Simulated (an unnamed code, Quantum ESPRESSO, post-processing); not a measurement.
# 1T-ZnF2, 1 layer: response to a perpendicular field, part 2 of 2

Aim: how 1T-ZnF2, 1 layer screens a field along its normal, and what the field does to its bands.

Quantum ESPRESSO 7.5; plane-wave DFT, RPBE, GBRV ultrasoft pseudopotentials made under PBE; geometry and cross-check by the unnamed code with PAW datasets.

So far. Step 13 (Bands along a path: field -0.2 V/Å): Upper empty bands that drop with the field can be states of the vacuum, held by the sawtooth; they depend on the cell's width. Step 13 (Bands along a path: field -0.2 V/Å): Along this path the valence top lies at Γ and the conduction bottom at Γ. The valence levels at Γ and M lie only 0.03 eV apart, so strain, functional or spin-orbit coupling can change their order.

## (14) Valence density

plot_num = 0 writes the valence density.

The input, f0.rho.in:

```
&inputpp
  prefix = 'f0'
  outdir = './out'
  filplot = 'f0.rho.dat'
  plot_num = 0
/
```

Run with:

```console
$ OMP_NUM_THREADS=1 mpirun -n 2 pp.x -in f0.rho.in > f0.rho.out
```

Read from the output:

| Item | Value |
| --- | --- |
| electrons by integration | 34.00 e |

The valence density, planar mean oscillates, so the rows of the table below give means over windows of 0.5 Å about each position, cut where the curve ends. Its maxima inside the range that stand out by 2 % of the span (Å: e/Å³): 8.58: 1.08, 9.54: 3.51, 10.49: 1.08. Its minima: 9.01: 0.789, 10.07: 0.789.

Mean over planes. The valence density, planar mean by z; means over each step:

```
z (Å)  valence density, planar mean (e/Å³)
  6.0                               1.2e-4
  6.5                               7.7e-4
  7.0                              0.00496
  7.5                               0.0359
  8.0                                0.291
  8.5                                0.949
  9.0                                 1.02
  9.5                                 2.89
 10.0                                 1.17
 10.5                                0.977
 11.0                                0.387
 11.5                               0.0492
 12.0                              0.00652
 12.5                              0.00101
 13.0                               1.6e-4
```

Valence density in the ca plane at fractional y = 0.000, with atoms of Zn within 0.2 Å of it. It is the smooth field of the valence electrons, not physical close to the nuclei.

Ten steps, logarithmic in the rise over the least value, from '0' (0 e/Å³) to '9' (54 e/Å³), each cell a mean:
```
00000000000000000000014885100000000000000000
00000000000000000000001331000000000000000000
00000000000000000000000000000000000000000000
00000000000000000000010000100000000000000000
00000000000000000000000000000000000000000000
00000000000000000000000111000000000000000000
00000000000000000000002563000000000000000000
00000000000000000000015996100000000000000000
```
Columns run along c (16.0 Å, from fractional 0.05 to 0.89 of the cell), rows up along a (3.2 Å). Atoms in or near the plane, at fractional coordinates: Zn at (0.50, 0.00).

The density integrates to 34.000 electrons, as the 34 of the input ask.

## (15) Density by pp.x

The input, f2.rho.in:

```
&inputpp
  prefix = 'f2'
  outdir = './out'
  filplot = 'f2.rho.dat'
  plot_num = 0
/
```

Run with:

```console
$ OMP_NUM_THREADS=1 mpirun -n 2 pp.x -in f2.rho.in > f2.rho.out
```

## (16) Charge moved by a field of 0.2 V/Å

Read from the output:

* largest charge moved across a plane: 8.06e-4 e/Å²
* dipole step: -0.4587 eV

The planar mean oscillates, so the rows of the table below give means over windows of 0.5 Å about each position, cut where the curve ends. Its maxima inside the range that stand out by 2 % of the span (Å: e/Å³): 7.95: 6.5e-4, 8.69: 4.8e-4, 9.75: 2.6e-4, 10.70: -1.8e-4. Its minima: 8.37: 1.7e-4, 9.33: -2.6e-4, 10.39: -4.8e-4, 11.13: -6.5e-4.

Planar mean against z; means over each step:

z (Å), planar mean (e/Å³) and a bar from the least value:
```
      4.0    0.00000 ##############
      4.5    0.00000 ##############
      5.0    0.00000 ###############
      5.5    0.00000 ###############
      6.0    0.00001 ###############
      6.5    0.00004 ################
      7.0    0.00014 ##################
      7.5    0.00038 #########################
      8.0    0.00057 ##############################
      8.5    0.00030 #######################
      9.0    0.00013 ##################
      9.5   -0.00003 ##############
     10.0   -0.00004 #############
     10.5   -0.00033 ######
     11.0   -0.00053 
     11.5   -0.00043 ###
     12.0   -0.00015 ##########
     12.5   -0.00005 #############
     13.0   -0.00001 ##############
     13.5    0.00000 ##############
     14.0    0.00000 ##############
     14.5    0.00000 ##############
     15.0    0.00000 ##############
```

The running integral, electrons below z by z:

z (Å), running integral, electrons below z (e/Å²) and a bar:
```
      4.5    0.00000 
      5.0    0.00000 
      5.5    0.00000 
      6.0    0.00000 
      6.5    0.00002 #
      7.0    0.00006 ##
      7.5    0.00019 #######
      8.0    0.00047 ##################
      8.5    0.00064 ########################
      9.0    0.00080 ##############################
      9.5    0.00074 ###########################
     10.0    0.00080 ##############################
     10.5    0.00063 #######################
     11.0    0.00045 #################
     11.5    0.00017 ######
     12.0    0.00005 ##
     12.5    0.00001 #
     13.0    0.00000 
     13.5    0.00000 
     14.0    0.00000 
     14.5    0.00000
```

## (17) Polarisability from the dipole between 0 and 0.1 V/A

Numbers from this step:

```
change of slope in the vacuum : 0.10000 eV/Å
polarisability a cell         : 1.595 Å³
sheet polarisability 4πα/A    : 2.294 Å
```

Table of change of the potential energy, second field less first by z:

z (Å), change of the potential energy, second field less first (eV) and a bar from the least value:
```
        0     -0.419 #######
        1     -0.739 
        2     -0.639 ##
        3     -0.539 ####
        4     -0.439 ######
        5     -0.339 ########
        6     -0.239 ##########
        7     -0.141 ############
        8     -0.058 ##############
        9     -0.016 ###############
       10      0.014 ###############
       11      0.054 ################
       12      0.134 ##################
       13      0.232 ####################
       14      0.332 ######################
       15      0.432 ########################
       16      0.532 ##########################
       17      0.632 ############################
       18      0.732 ##############################
```

## (18) Dipole against field

Dipole along the normal, dipole moment against applied field:

```
applied field (V/Å)  dipole along the normal, dipole moment (e·Å)
             -0.200                                       -0.0221
              0.000                                             0
              0.100                                        0.0111
              0.200                                        0.0222
```

## (19) Cross-check with the unnamed code: field 0.1 V/Å

A second code with its own PAW datasets, on the same atoms.

Level of this step: plane-wave DFT, PBE, unnamed-code PAW (unnamed code).

The input, input.yaml:

```yaml
crystal:
  lattice:
    - [3.1760439225, 0.0, 0.0]
    - [-1.5880219612, 2.7505347204, 0.0]
    - [0.0, 0.0, 19.0748651544]
  atoms:
    - { symbol: F, position: [0.6666666667, 0.3333333333, 0.4486971172] }
    - { symbol: Zn, position: [0.0, 0.0, 0.5000002712] }
    - { symbol: F, position: [0.3333333333, 0.6666666667, 0.5513026116] }
kpoints:
  mp_grid: { grid: [12, 12, 1] }
hamiltonian:
  xc: pbe
scf:
  occupations: { method: fermi_dirac, width: 0.054 }
  convergence: { dr2_threshold: 1.0e-09 }
efield:
  axis: 3
  dipole_correction: true
  ramp_position: 0.97
  ramp_width: 0.04
  amplitude: 0.1
output:
  write_potential: true
  write_density: true
  volumetric_format: npy
```

Run with:

```console
$ dft run input.yaml --threads 2 --pin off --max-ram 4096MiB --backend cpu --events-out ev --progress --plain --runs-dir out
```

Elapsed: 3.2 s, on 2 threads; peak memory 0.36 GiB; 6.3 s of CPU time.

Numbers from this step:

```
free energy             : -4936.8934 eV
Fermi energy            : -4.118 eV
gap by band count       : 4.541 eV
dipole along the normal : 0.01122 e·Å
```

At 0.1 V/Å the unnamed code's dipole is 0.0112 e Å against 0.0111 from pw.x, under another functional.

## (20) Cross-check with the unnamed code: field -0.1 V/Å

input.yaml is the input of step 19 with these lines changed:

```diff
@@ -21,3 +21,3 @@
   ramp_width: 0.04
-  amplitude: 0.1
+  amplitude: -0.1
 output:
```

Wall time 3.3 s (2 threads); peak memory 0.36 GiB.

Read from the output:

- Fermi energy: -4.152 eV
- dipole along the normal: -0.01120 e·Å

## (21) Dipole against field, the unnamed code

Dipole along the normal, dipole moment against applied field:

```
applied field (V/Å)  dipole along the normal, dipole moment (e·Å)
            -0.1000                                       -0.0112
             0.0000                                        1.8e-5
             0.1000                                        0.0112
```

## (22) Self-consistent run, with K_POINTS = [16, 16, 1] and diagonalization = cg

A sensitivity test on the input.

Level of this step: plane-wave DFT, RPBE, GBRV ultrasoft pseudopotentials made under PBE (Quantum ESPRESSO 7.5). input_dft overrides the functional of the files.

The input, f1.w0.in:

```
&control
  prefix = 'f1.w0'
  outdir = './out'
  pseudo_dir = './pseudo'
  calculation = 'scf'
  tprnfor = .true.
  tefield = .true.
  dipfield = .true.
/
&system
  ibrav = 0
  nat = 3
  ntyp = 2
  ecutwfc = 40
  ecutrho = 200
  input_dft = 'rpbe'
  occupations = 'smearing'
  smearing = 'fd'
  degauss = 0.004
  edir = 3
  emaxpos = 0.97
  eopreg = 0.04
  eamp = 0.00194469
/
&electrons
  conv_thr = 1e-09
  mixing_beta = 0.4
  electron_maxstep = 120
  mixing_mode = 'plain'
  diagonalization = 'cg'
/
ATOMIC_SPECIES
  F   18.9984  f_pbe_v1.4.uspp.F.UPF
  Zn  65.3800  zn_pbe_v1.uspp.F.UPF
CELL_PARAMETERS angstrom
  3.17604392247572 0.00000000000000 0.00000000000000
  -1.58802196123786 2.75053472039915 0.00000000000000
  0.00000000000000 0.00000000000000 19.07486515440000
ATOMIC_POSITIONS crystal
  F   0.666666666667 0.333333333333 0.448697117197
  Zn  0.000000000000 0.000000000000 0.500000271217
  F   0.333333333333 0.666666666667 0.551302611587
K_POINTS automatic
  16 16 1 0 0 0
```

Run with:

```console
$ OMP_NUM_THREADS=1 mpirun -n 2 pw.x -nk 2 -in f1.w0.in > f1.w0.out
```

Beside the run it was changed from:

```
                     quantity   this run  unchanged run  difference
dipole along the normal (e·Å)    0.01108        0.01108           0
             free energy (eV)  -7607.648      -7607.648     -5.4e-6
               SCF iterations         10              6
```

The free energy moves by -0.0018 meV an atom.

This run starts from superposed atoms, the unchanged one from a saved density, so their iteration counts don't compare.

The physical values in this table stay within 0.05 %.

## (23) The arithmetic

α = Δp/E = (0.01108 − (0.00000)) e Å / 0.1 V/Å = 0.1108 e Å²/V; times e/(4πε₀) = 14.40 V Å this is 1.595 Å³. With A = 8.736 Å², 4πα/A = 2.294 Å.

## (24) Outcome

- polarisability along the normal, a cell: 1.59 Å³
- sheet polarisability 4πα/A: 2.29 Å
- dipole without a field: 0 e·Å
- Kohn-Sham ionisation potential, upper face: 8.96 eV
- gap along the path at 0 V/Å: 4.69 eV
- gap along the path at 0.2 V/Å: 4.68 eV
- gap along the path at -0.2 V/Å: 4.68 eV

The sheet answers a field with a polarisability of 1.59 Å³ a cell, or 4πα/A = 2.29 Å (RPBE, GBRV ultrasoft (made under PBE)). In pw.x the dipole follows the field linearly over the range tried. A perfect conductor 2.29 Å thick would screen alike; the outer atoms lie 1.96 Å apart. At 0.1 V/Å the sheet takes 0.229 eV off the potential drop. At 0.2 V/Å the gap along the path is unchanged within 0.01 eV. Quantum ESPRESSO and the unnamed code give 1.595 and 1.614 Å³ for the polarisability (pw.x from 0 and 0.1 V/Å, the unnamed code from ±0.1 V/Å, under PBE), which agree. The ions stay at their zero-field places, so this is the electrons' response alone. Semilocal gaps are too small, and in strong fields empty levels can belong to the vacuum.

[Logs are printed without paths, hosts, clocks, repeated set-up lines and the standing remarks that a program may print on its own settings, such as how far it seeks lower states.]

[Hosts, paths, dates, database ids (printed as entryN), source tags and the programs' standing remarks are cut or masked in the printed files.]

[Maps of the electrostatic potential energy from the unnamed code leave out the sawtooth potential of an applied field or a dipole correction, so their vacuum need not be flat; planar profiles and work functions include it.]
